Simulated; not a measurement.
Computed results, one entry a study.

```xyz
4
Lattice="-2.207 2.207 5.096 2.207 -2.207 5.096 2.207 2.207 -5.096" Properties=species:S:1:pos:R:3 pbc="T T T" subject="Lu3Au: relaxing a made-up structure" method="DFT, PBE, plane-wave PAW, files of the set soft_1, scalar-relativistic, no spin, cell and ions relaxed at zero pressure; PAW set soft_1 (and 1 further level or step)" program="unnamed code" settings_of_one_run="cutoff 420 eV, 8×8×8 k-mesh, Fermi-Dirac occupations, smearing width 0.05 eV, PAW set soft 1" cost="2 runs, 54 s in all on 4 threads of Intel Xeon Platinum 8375C at 2.90GHz (Ice Lake), shared host (the runs of this entry)" notes="Bands cross the Fermi level, so it is a metal or semimetal at this level. Spin-orbit coupling is left out, which can matter for elements this heavy." space_group_relaxed="I4/mmm" conventional_cell="a = 4.415, b = 4.415, c = 10.191 Å; α = 90.0°, β = 90.0°, γ = 90.0°" volume_per_atom="24.83 Å³ (guess 24.10)"
Au    0.000    0.000    0.000
Lu    0.000    0.000    5.096
Lu    2.207    0.000    2.548
Lu    0.000    2.207    2.548
```

[Logs are printed without paths, hosts, clocks, repeated set-up lines and the standing remarks that a program may print on its own settings, such as how far it seeks lower states.]

[Hosts, paths, dates, database ids (printed as entryN), source tags and the programs' standing remarks are cut or masked in the printed files.]
